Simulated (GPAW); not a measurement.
Computed results, one entry a study.

Li/Rh(111): work function by functional and basis. The cell holds 5 atoms: 4 Rh and 1 Li. Cell: a = 2.687 Å, b = 2.687 Å, c = 24.890 Å, α = 90.0°, β = 90.0°, γ = 60.0°. Vacuum lies along c. The calculation used GPAW, PAW setups; slab in vacuum (and 2 further levels or steps) in GPAW 26.7.0, with mode pw, cutoff 400 eV, PBE, k mesh (13, 13), fermi-dirac smearing, smearing width 0.1 eV, nbands 300, dipole on, probe 5.8 Å in one of its runs. The work function, upper and lower face is 3.698 and 5.154 eV. The dipole along the normal is 0.0502 e Å. It took 10 runs, 2.6 h in all on 1 thread of Intel Xeon Platinum 8259CL at 2.50GHz (Skylake/Cascade Lake), shared host (the runs of this entry). With plane waves and PBE the work function is 3.70 eV on the upper face and 5.15 eV on the lower. The two faces differ by 1.5 eV, the step that the slab's dipole makes (e p/(ε0 A) gives 1.5 eV), so the dipole layer is needed. The in-plane lattice was kept as typed, which isn't the functional's own and leaves some strain; spin-orbit coupling and temperature are left out.

```xyz
5
Lattice="2.6870 0.0000 0.0000 1.3435 2.3270 0.0000 0.0000 0.0000 24.8899" Properties=species:S:1:pos:R:3
Rh    0.0000    0.0000    8.0000
Rh    1.3435    0.7757   10.1939
Rh    2.6870    1.5513   12.4074
Rh    0.0000    0.0000   14.6485
Li    1.3435    0.7757   16.7174
```

[Logs are printed without paths, hosts, clocks, repeated set-up lines and the standing remarks that a program may print on its own settings, such as how far it seeks lower states.]

[Hosts, paths, dates, database ids (printed as entryN), source tags and the programs' standing remarks are cut or masked in the printed files.]
